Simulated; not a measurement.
# Spin valve Rh(100) / 2 Fe(100) / 4 Rh(100) / 2 Fe(100) / Rh(100) and its spacer series, part 2 of 3

Aim: conductance with parallel and antiparallel films against the spacer's thickness, first Rh(100) / 2 Fe(100) / 4 Rh(100) / 2 Fe(100) / Rh(100).

unnamed code; plane-wave DFT, PBE, PAW files, collinear spin; ballistic transport by layer matching (Landauer), zero bias; PAW set soft_1.

So far, junction conductance per cell (G₀): step 2 (parallel, 4-layer spacer) 0.634. Also absolute magnetization (μB): step 2 12.3.

In doubt: warnings of the run leave room for a lower electronic state (in some of the runs), so energies may not be the lowest and differences between runs may mislead.

## 3. Antiparallel, 4-layer spacer, alignment antiparallel

The second film's moments are reversed.

File input.yaml:

```yaml
crystal:
  lattice:
    - [2.6891977995, 0.0, 0.0]
    - [0.0, 2.6891977995, 0.0]
    - [0.0, 0.0, 29.3324887881]
  atoms:
    - { symbol: Rh, position: [0.0, 0.0, 0.0324137173] }
    - { symbol: Rh, position: [0.5, 0.5, 0.097241152] }
    - { symbol: Rh, position: [0.0, 0.0, 0.1620685866] }
    - { symbol: Rh, position: [0.5, 0.5, 0.2268960213] }
    - { symbol: Fe, position: [0.0, 0.0, 0.2870685866], spin: 3.0 }
    - { symbol: Fe, position: [0.5, 0.5, 0.3425862827], spin: 3.0 }
    - { symbol: Rh, position: [0.0, 0.0, 0.402758848] }
    - { symbol: Rh, position: [0.5, 0.5, 0.4675862827] }
    - { symbol: Rh, position: [0.0, 0.0, 0.5324137173] }
    - { symbol: Rh, position: [0.5, 0.5, 0.597241152] }
    - { symbol: Fe, position: [0.0, 0.0, 0.6574137173], spin: -3.0 }
    - { symbol: Fe, position: [0.5, 0.5, 0.7129314134], spin: -3.0 }
    - { symbol: Rh, position: [0.0, 0.0, 0.7731039787] }
    - { symbol: Rh, position: [0.5, 0.5, 0.8379314134] }
    - { symbol: Rh, position: [0.0, 0.0, 0.902758848] }
    - { symbol: Rh, position: [0.5, 0.5, 0.9675862827] }
magnetization:
  spin_polarized: true
kpoints:
  mp_grid: { grid: [15, 15, 1] }
hamiltonian:
  xc: pbe
  pseudopotentials: { kind: paw, paw: { folder: soft_1 } }
scf:
  occupations: { method: fermi_dirac, width: 0.05 }
output:
  transmission:
    leads: [[0, 1]]
    kmesh: [24, 24]
    e_range: [-0.27, 0.27]
    de: 0.036
  write_potential: true
  write_density: true
  volumetric_format: npy
  elf: true
```

Run with:

```
> dft run input.yaml --threads 8 --pin off --max-ram 15360MiB --backend cpu --events-out ev --progress --plain --runs-dir out
```

Numbers of over 12 decimals in the logs are rounded to 6 here.

What it wrote:

```text
[...]
Crystal: 16 atoms, lattice volume = 212.126 Å³
Basis set: ecut = 420 eV, 4199 PW (Γ)
Bands: 168, of which v1, the nominal top of the filled ones, is band 134 counted from 1 (133 counted from 0)
Symmetry: 8 space group operations
[...]
k-points: 36 of 225
[...]
Starting moments: Σ|m| = 12 μB on 4 of 16 sites
Starting magnetic order: antiferromagnet; an inversion exchanges its spin sublattices: spin-degenerate at every k-point
[...]
SCF iter   1: F=—  HF=-94761.382245 eV  |F-HF|=—  |Δ(HF+E_count)|=         —  Δρ=6.59e-2 (↑6.59e-2 ↓6.59e-2)  dr2=1.27e2  dr2_m=1.37e0  M=0.000 μB ∫|m|=9.606 μB  β_m=0.30  ethr=3.10e-3  ⟨swp⟩=4.2  Hψ=36155  notcnv=0  defer=265
[...]
SCF iter  21: F=-94757.011304 eV  HF=-94757.011304 eV  |F-HF|=7.65e-8  |Δ(HF+E_count)|=   5.30e-9  Δρ=2.90e-6 (↑2.90e-6 ↓2.90e-6)  dr2=8.18e-8  dr2_m=5.94e-9  M=0.000 μB ∫|m|=12.285 μB  ethr=3.73e-11  ⟨swp⟩=7.7  Hψ=38089  notcnv=0
SCF 1 converged in 21 iterations: F = -94757.011304 eV  dr2 = 8.18e-8
[...]
transmission: 955 of 9464 steps passed
transmission: 1907 of 9464 steps passed
[...]
transmission: 9464 of 9464 steps passed
SCF converged after 21 iterations
Magnetization: 0.0000 μB (134.0000 up, 134.0000 down)
Absolute magnetization: 12.2913 μB (∫|ρ↑−ρ↓|, with the PAW one-centre terms)
[...]
Per-site moments (μB) at R_I (Å): [(0.024250, 1.109294), (-0.011551, 1.109294), (-0.143316, 1.109294), (0.180535, 1.070209), (2.625857, 1.032719), (2.627170, 1.032719), (0.166853, 1.070209), (-0.096250, 1.109294), (0.096250, 1.109294), (-0.166853, 1.070209), (-2.627170, 1.032719), (-2.625857, 1.032719), (-0.180535, 1.070209), (0.143316, 1.109294), (0.011551, 1.109294), (-0.024250, 1.109294)]
Free energy (F): -94757.011304 eV
[...]
Internal energy: -94756.851951 eV  (E = F + TS)
E sigma→0 (E₀):  -94756.931627 eV
Entropy (-TS):   -0.159353 eV (-9.960 meV/atom)
Fermi energy:    21.406970 eV
[...]
--- Band table (eV; the first three rows and the last of 72) ---
  k-point 0 ↑: bands = [... 130 lower, 21.0150, 21.0321, 21.0321, 21.0714, 21.2493, 21.3162, 21.3697, 21.4597, ... 30 higher]
  k-point 1 ↑: bands = [... 130 lower, 20.8921, 21.0270, 21.0711, 21.1149, 21.1673, 21.3082, 21.3106, 21.3384, ... 30 higher]
  k-point 2 ↑: bands = [... 130 lower, 20.7194, 20.8701, 20.9042, 21.0183, 21.0220, 21.1159, 21.2576, 21.2669, ... 30 higher]
  k-point 35 ↓: bands = [... 130 lower, 22.3212, 22.3269, 22.3526, 22.3575, 22.3833, 22.4005, 22.4973, 22.5035, ... 30 higher]
--- Transmission ---
  basis      : 69 plane waves across, 52 finite elements along
  points     : 91, standing for a mesh of 24 x 24
[...]
filled         : 5.4 meV over the level at which it is neutral
    channels       : 2.166667e0 up, 2.152778e0 down
[...]
slowest decay  : 0.0153 /Å at (0.4167, 0.2917)
  junction   : crystal 0 to crystal 0, 0.70 to 28.13 Å
    transmission   : 3.912103e-1 up, 3.939722e-1 down
[...]
resistance     : 1.9300e-3 Ω µm² beyond half of each lead's own
```

Wall time 3.7 min (8 threads of Intel Xeon at 2.70GHz, shared host); peak memory 2.9 GiB; 22 min of CPU time.

Numbers from this step:

* free energy: -94757.0113 eV
* energy at zero smearing: -94756.9316 eV
* absolute magnetization: 12.29 μB
* step of the lead's potential: 10.8 meV
* conductance of the junction: 4.24e14 S/m²
* junction conductance per cell: 0.3954 G₀
* estimated errors of the junction's conductance: 0.6, 0.7, 11.9, 15, 0 % (energy step, band edges, k-mesh, leads' steps, distance from neutral)
* area resistance that the stack adds (contact term taken off, spin by spin): 1.930 fΩ m²

Per spin. Table of transmission, zone mean by energy, zero at the Fermi level:

| energy (eV) | T up | T down |
| --- | --- | --- |
| -0.270 | 0.466 | 0.467 |
| -0.234 | 0.452 | 0.454 |
| -0.198 | 0.431 | 0.429 |
| -0.162 | 0.451 | 0.444 |
| -0.126 | 0.421 | 0.421 |
| -0.090 | 0.386 | 0.386 |
| -0.054 | 0.405 | 0.399 |
| -0.018 | 0.390 | 0.388 |
| 0.018 | 0.391 | 0.394 |
| 0.054 | 0.393 | 0.393 |
| 0.090 | 0.429 | 0.428 |
| 0.126 | 0.450 | 0.449 |
| 0.162 | 0.466 | 0.464 |
| 0.198 | 0.445 | 0.445 |
| 0.234 | 0.458 | 0.465 |
| 0.270 | 0.477 | 0.478 |

Transmission over k1 and k2. At -0.0180 eV from the Fermi level (the log's summary may quote the solved energy on the other side of it), spin up.

Values, 12 rows by 16 columns, each cell a mean:
```
0.50 0.57 0.22 0.07 0.11 0.12 0.65 0.55 0.42 0.48 0.57 0.06 0.13 0.07 0.40 0.54
0.14 0.17 0.06 0.18 0.37 0.35 0.51 0.48 0.26 0.51 0.45 0.33 0.35 0.09 0.11 0.19
0.04 0.11 0.43 0.58 0.93 0.83 0.44 0.35 0.10 0.47 0.51 0.88 0.90 0.31 0.45 0.12
0.09 0.11 0.43 0.64 0.71 0.38 0.29 0.38 0.22 0.40 0.25 0.46 0.84 0.35 0.45 0.08
0.24 0.59 0.60 0.43 0.43 0.30 0.29 0.71 0.47 0.65 0.18 0.35 0.46 0.35 0.71 0.58
0.50 0.45 0.30 0.17 0.18 0.27 0.47 0.97 1.02 0.86 0.32 0.24 0.14 0.24 0.34 0.49
0.43 0.52 0.50 0.47 0.36 0.39 0.59 0.77 0.99 0.86 0.41 0.39 0.39 0.48 0.52 0.50
0.19 0.50 0.55 0.41 0.50 0.23 0.16 0.44 0.25 0.36 0.12 0.30 0.58 0.23 0.72 0.44
0.09 0.09 0.45 0.66 0.86 0.63 0.41 0.34 0.16 0.40 0.44 0.70 0.92 0.36 0.47 0.08
0.09 0.05 0.18 0.24 0.51 0.49 0.31 0.43 0.17 0.53 0.27 0.49 0.47 0.12 0.19 0.08
0.31 0.46 0.15 0.19 0.40 0.40 0.76 0.54 0.28 0.50 0.75 0.35 0.39 0.11 0.31 0.44
0.53 0.50 0.17 0.09 0.07 0.07 0.36 0.52 0.46 0.37 0.30 0.09 0.06 0.11 0.29 0.51
```
Columns: k1 (b1) from -0.5 to 0.458; rows upwards: k2 (b2) from -0.5 to 0.458.

Transmission over k1 and k2. At -0.0180 eV from the Fermi level (the log's summary may quote the solved energy on the other side of it), spin down.

Ten even steps from '0' (0.00) to '9' (1.72):
```
322100000322322300000122
224100101524042510100142
011003433532023533430011
000000000032023000000000
000304555141014155540300
001405554221012245550410
100305532121012123550300
001305421022122012450310
035501210003030001210553
022334222055355022243322
524221112352925321112242
030000001039193010000003
524221112352925321112242
022334222055355022243322
035501210003030001210553
001305421022122012450310
100305532121012123550300
001405554221012245550410
000304555141014155540300
000000000032023000000000
011003433532023533430011
224100101524042510100142
322100000322322300000122
332000010005050001000023
```
Columns: k1 (b1) from -0.5 to 0.458; rows upwards: k2 (b2) from -0.5 to 0.458.

Spin density in the ca plane at fractional y = 0.000, with atoms of Rh and Fe within 0.2 Å of it.

Ten even steps from '0' (-0.1 e/Å³) to '9' (4.9 e/Å³), each cell a mean:
```
00000000000000000000004730000000000000000000
00000000000000000000001210000000000000000000
00000000000000000000000000000000000000000000
00000000000000000000000000000000000000000000
00000000000000000000000000000000000000000000
00000000000000000000000100000000000000000000
00000000000000000000002420000000000000000000
00000000000000000000015951000000000000000000
```
Columns run along c (16.0 Å, from fractional 0.00 to 0.55 of the cell), rows up along a (2.7 Å). Atoms in or near the plane, at fractional coordinates: Rh at (0.03, 0.00), Rh at (0.16, 0.00), Fe at (0.29, 0.00), Rh at (0.40, 0.00), Rh at (0.53, 0.00).

Electrostatic potential energy in the ca plane at fractional y = 0.000, with atoms of Rh and Fe within 0.2 Å of it. With pseudopotentials it is smooth inside the atoms' cores, unlike the true potential.

Ten even steps from '0' (-52 eV) to '9' (24 eV), each cell a mean:
```
98300169999961003899997322489998300269999951
99632489999984236999998644799999632589999974
99877899999998778999999888999999877899999998
99999999999999999999999999999999999999999999
99988999999999889999999999999999988999999999
99754689999986457999999756899999754689999986
98410279999962014899998423589998410379999962
97300159999951003899996312489997200169999950
```
Columns run along c (16.0 Å, from fractional 0.35 to 0.90 of the cell; values clipped at the 3rd and 97th percentile), rows up along a (2.7 Å). Atoms in or near the plane, at fractional coordinates: Rh at (0.40, 0.00), Rh at (0.53, 0.00), Fe at (0.66, 0.00), Rh at (0.77, 0.00).

ELF in the ca plane at fractional y = 0.000, with atoms of Rh and Fe within 0.2 Å of it. It is the smooth field of the valence electrons, not physical close to the nuclei.

Ten even steps from '0' (0.15) to '9' (0.85), each cell a mean:
```
11578630000036875100000487201211578630000137
11355411101114552111110132112211355411101114
21122111111111221111121000132121122111111111
12211111111111111111122112342112211111111111
12111011111111111111122000232122111011111111
21234211111112431111110011012221234211111112
11467520000025764100100365101211477520000126
12688730000047886100000598301212688730000147
```
Columns run along c (16.0 Å, from fractional 0.35 to 0.90 of the cell), rows up along a (2.7 Å). Atoms in or near the plane, at fractional coordinates: Rh at (0.40, 0.00), Rh at (0.53, 0.00), Fe at (0.66, 0.00), Rh at (0.77, 0.00).

The conductance of the junction is 4.2e14 S/m², 38 % under the 6.8e14 S/m² of the last finished run.

## 4. Magnetoresistance, 4-layer spacer

This step: plane-wave DFT, PBE, PAW files, collinear spin; ballistic transport by layer matching (Landauer), zero bias; (parallel - antiparallel) / antiparallel conductance; PAW set soft_1.

This step gave:

```
parallel          : 6.79e14
antiparallel      : 4.24e14
magnetoresistance : 60.32 %
```

Parallel films pass 0.679 and antiparallel ones 0.424×10¹⁵ S/m², a magnetoresistance of 60 %: one spin passes both films easily only when they are parallel.

## 5. Coupling energy, 4-layer spacer

This step: plane-wave DFT, PBE, PAW files, collinear spin; ballistic transport by layer matching (Landauer), zero bias; (E parallel - E antiparallel) / 2A, printed in mJ/m^2; PAW set soft_1.

This step gave:

```
E parallel less E antiparallel : 0.03569 eV
coupling of the two films      : 39.54 mJ/m²
```

The antiparallel state lies lower, by 36 meV per cell.

## 6. Parallel, 5-layer spacer, spacer layers 5

The spacer grows to 5 layers, parallel moments first.

This step: plane-wave DFT, PBE, PAW files, collinear spin; ballistic transport by layer matching (Landauer), zero bias; PAW set soft_1.

System of this step: Rh(100) / 2 Fe(100) / 5 Rh(100) / 2 Fe(100) / Rh(100). The cell holds 18 atoms: 14 Rh and 4 Fe. Its edges and angles: a = 2.689 Å, b = 2.689 Å, c = 33.136 Å, α = 90.0°, β = 90.0°, γ = 90.0°. It derives from Rh and Fe. Regions: lead, 9 atoms (9 Rh); films, 9 atoms (4 Fe and 5 Rh). The structure is stacked along c, and the current runs across the ab planes.

File input.yaml:

```yaml
crystal:
  lattice:
    - [2.6891977995, 0.0, 0.0]
    - [0.0, 2.6891977995, 0.0]
    - [0.0, 0.0, 33.1355887881]
  atoms:
    - { symbol: Rh, position: [0.0, 0.0, 0.0286934693] }
    - { symbol: Rh, position: [0.5, 0.5, 0.0860804079] }
    - { symbol: Rh, position: [0.0, 0.0, 0.1434673466] }
    - { symbol: Rh, position: [0.5, 0.5, 0.2008542852] }
    - { symbol: Fe, position: [0.0, 0.0, 0.2541206119], spin: 3.0 }
    - { symbol: Fe, position: [0.5, 0.5, 0.3032663267], spin: 3.0 }
    - { symbol: Rh, position: [0.0, 0.0, 0.3565326534] }
    - { symbol: Rh, position: [0.5, 0.5, 0.4139195921] }
    - { symbol: Rh, position: [0.0, 0.0, 0.4713065307] }
    - { symbol: Rh, position: [0.5, 0.5, 0.5286934693] }
    - { symbol: Rh, position: [0.0, 0.0, 0.5860804079] }
    - { symbol: Fe, position: [0.5, 0.5, 0.6393467347], spin: 3.0 }
    - { symbol: Fe, position: [0.0, 0.0, 0.6884924495], spin: 3.0 }
    - { symbol: Rh, position: [0.5, 0.5, 0.7417587762] }
    - { symbol: Rh, position: [0.0, 0.0, 0.7991457148] }
    - { symbol: Rh, position: [0.5, 0.5, 0.8565326534] }
    - { symbol: Rh, position: [0.0, 0.0, 0.9139195921] }
    - { symbol: Rh, position: [0.5, 0.5, 0.9713065307] }
magnetization:
  spin_polarized: true
kpoints:
  mp_grid: { grid: [15, 15, 1] }
hamiltonian:
  xc: pbe
  pseudopotentials: { kind: paw, paw: { folder: soft_1 } }
scf:
  occupations: { method: fermi_dirac, width: 0.05 }
output:
  transmission:
    leads: [[0, 1]]
    kmesh: [24, 24]
    e_range: [-0.27, 0.27]
    de: 0.036
  write_potential: true
  write_density: true
  volumetric_format: npy
```

What it wrote:

```text
[...]
Crystal: 18 atoms, lattice volume = 239.629 Å³
Basis set: ecut = 420 eV, 4779 PW (Γ)
Bands: 189, of which v1, the nominal top of the filled ones, is band 151 counted from 1 (150 counted from 0)
Symmetry: 16 space group operations
[...]
k-points: 36 of 225
[...]
Starting moments: Σ|m| = 12 μB on 4 of 18 sites
[...]
points     : 91, standing for a mesh of 24 x 24
[...]
filled         : 9.5 meV over the level at which it is neutral
    channels       : 2.166667e0 up, 2.152778e0 down
[...]
slowest decay  : 0.0140 /Å at (0.4167, 0.2917)
  junction   : crystal 0 to crystal 0, -0.70 to 30.54 Å
    transmission   : 8.583944e-1 up, 4.299331e-1 down
[...]
resistance     : 9.4016e-4 Ω µm² beyond half of each lead's own
[key lines of the parts left out:]
SCF converged after 24 iterations
Magnetization: 10.5387 μB (156.2694 up, 145.7306 down)
Free energy (F): -107562.857710 eV
Fermi energy:    21.528439 eV
```

Wall time 4 min (8 threads); peak memory 3.4 GiB; 23 min of CPU time.

Numbers from this step:

- free energy: -107562.8577 eV
- energy at zero smearing: -107562.7610 eV
- Fermi energy: 21.53 eV
- magnetization: 10.54 μB
- step of the lead's potential: 7.9 meV
- lead conductance per cell: 2.168 G₀
- conductance of the junction: 6.98e14 S/m²
- junction conductance per cell: 0.6519 G₀
- estimated errors of the junction's conductance: 0.1, 0.4, 6, 9.4, 0.4 % (energy step, band edges, k-mesh, leads' steps, distance from neutral)
- area resistance that the stack adds (contact term taken off, spin by spin): 0.9402 fΩ m²

Per spin. Table of transmission, zone mean by energy, zero at the Fermi level:

| energy (eV) | T up | T down |
| --- | --- | --- |
| -0.270 | 0.855 | 0.380 |
| -0.234 | 0.872 | 0.333 |
| -0.198 | 0.845 | 0.393 |
| -0.162 | 0.856 | 0.325 |
| -0.126 | 0.864 | 0.355 |
| -0.090 | 0.899 | 0.365 |
| -0.054 | 0.877 | 0.400 |
| -0.018 | 0.874 | 0.416 |
| 0.018 | 0.858 | 0.430 |
| 0.054 | 0.838 | 0.524 |
| 0.090 | 0.797 | 0.533 |
| 0.126 | 0.820 | 0.534 |
| 0.162 | 0.841 | 0.576 |
| 0.198 | 0.767 | 0.601 |
| 0.234 | 0.753 | 0.515 |
| 0.270 | 0.694 | 0.547 |

The conductance of the junction is 7.0e14 S/m², 1.6 times the 4.2e14 S/m² of the last finished run.

## 7. Antiparallel, 5-layer spacer, spacer layers 5, alignment antiparallel

The second film's moments are reversed.

Edit input.yaml of step 6 so:

```diff
@@ -17,4 +17,4 @@
     - { symbol: Rh, position: [0.0, 0.0, 0.5860804079] }
-    - { symbol: Fe, position: [0.5, 0.5, 0.6393467347], spin: 3.0 }
-    - { symbol: Fe, position: [0.0, 0.0, 0.6884924495], spin: 3.0 }
+    - { symbol: Fe, position: [0.5, 0.5, 0.6393467347], spin: -3.0 }
+    - { symbol: Fe, position: [0.0, 0.0, 0.6884924495], spin: -3.0 }
     - { symbol: Rh, position: [0.5, 0.5, 0.7417587762] }
```

What it wrote:

```text
[...]
Crystal: 18 atoms, lattice volume = 239.629 Å³
Basis set: ecut = 420 eV, 4779 PW (Γ)
Bands: 189, of which v1, the nominal top of the filled ones, is band 151 counted from 1 (150 counted from 0)
Symmetry: 8 space group operations
[...]
k-points: 36 of 225
[...]
Starting moments: Σ|m| = 12 μB on 4 of 18 sites
[...]
points     : 91, standing for a mesh of 24 x 24
[...]
filled         : 2.8 meV over the level at which it is neutral
    channels       : 2.180556e0 up, 2.166667e0 down
[...]
slowest decay  : 0.0163 /Å at (0.4167, 0.2917)
  junction   : crystal 0 to crystal 0, -0.70 to 30.54 Å
    transmission   : 4.322464e-1 up, 4.303242e-1 down
[...]
resistance     : 1.7093e-3 Ω µm² beyond half of each lead's own
[key lines of the parts left out:]
SCF converged after 22 iterations
Magnetization: -0.0000 μB (151.0000 up, 151.0000 down)
Free energy (F): -107562.860640 eV
Fermi energy:    21.516602 eV
```

Elapsed: 4.4 min, on 8 threads; peak memory 3.5 GiB.

Numbers from this step:

* free energy: -107562.8606 eV
* energy at zero smearing: -107562.7648 eV
* Fermi energy: 21.52 eV
* absolute magnetization: 12.38 μB
* step of the lead's potential: 5 meV
* estimated errors of the lead's conductance: 0, 6.3, 0 % (band edges, k-mesh, distance from neutral)
* lead conductance per cell: 2.165 G₀
* conductance of the junction: 4.67e14 S/m²
* junction conductance per cell: 0.4361 G₀
* estimated errors of the junction's conductance: 0.7, 1.7, 10.1, 8.5, 0 % (energy step, band edges, k-mesh, leads' steps, distance from neutral)
* area resistance that the stack adds (contact term taken off, spin by spin): 1.709 fΩ m²

Per spin. Table of transmission, zone mean by energy, zero at the Fermi level:

| energy (eV) | T up | T down |
| --- | --- | --- |
| -0.270 | 0.475 | 0.475 |
| -0.234 | 0.476 | 0.477 |
| -0.198 | 0.457 | 0.457 |
| -0.162 | 0.447 | 0.446 |
| -0.126 | 0.461 | 0.461 |
| -0.090 | 0.475 | 0.476 |
| -0.054 | 0.442 | 0.440 |
| -0.018 | 0.429 | 0.428 |
| 0.018 | 0.432 | 0.430 |
| 0.054 | 0.445 | 0.445 |
| 0.090 | 0.454 | 0.446 |
| 0.126 | 0.448 | 0.447 |
| 0.162 | 0.467 | 0.467 |
| 0.198 | 0.437 | 0.437 |
| 0.234 | 0.413 | 0.413 |
| 0.270 | 0.425 | 0.425 |

The conductance of the junction is 4.7e14 S/m², 33 % under the 7.0e14 S/m² of the last finished run.

## 8. Magnetoresistance, 5-layer spacer

This step: plane-wave DFT, PBE, PAW files, collinear spin; ballistic transport by layer matching (Landauer), zero bias; (parallel - antiparallel) / antiparallel conductance; PAW set soft_1.

This step gave:

| Quantity | Value |
| --- | --- |
| parallel | 6.98e14 |
| antiparallel | 4.67e14 |
| magnetoresistance | 49.49 % |

Parallel films pass 0.698 and antiparallel ones 0.467×10¹⁵ S/m², a magnetoresistance of 49 %: one spin passes both films easily only when they are parallel.

## 9. Coupling energy, 5-layer spacer

This step: plane-wave DFT, PBE, PAW files, collinear spin; ballistic transport by layer matching (Landauer), zero bias; (E parallel - E antiparallel) / 2A, printed in mJ/m^2; PAW set soft_1.

Numbers from this step:

```
E parallel less E antiparallel : 0.003851 eV
coupling of the two films      : 4.266 mJ/m²
```

The antiparallel state lies lower, by 3.9 meV per cell.

[end of part 2 of 3]

[Logs are printed without paths, hosts, clocks, repeated set-up lines and the standing remarks that a program may print on its own settings, such as how far it seeks lower states.]

[Hosts, paths, dates, database ids (printed as entryN), source tags and the programs' standing remarks are cut or masked in the printed files.]
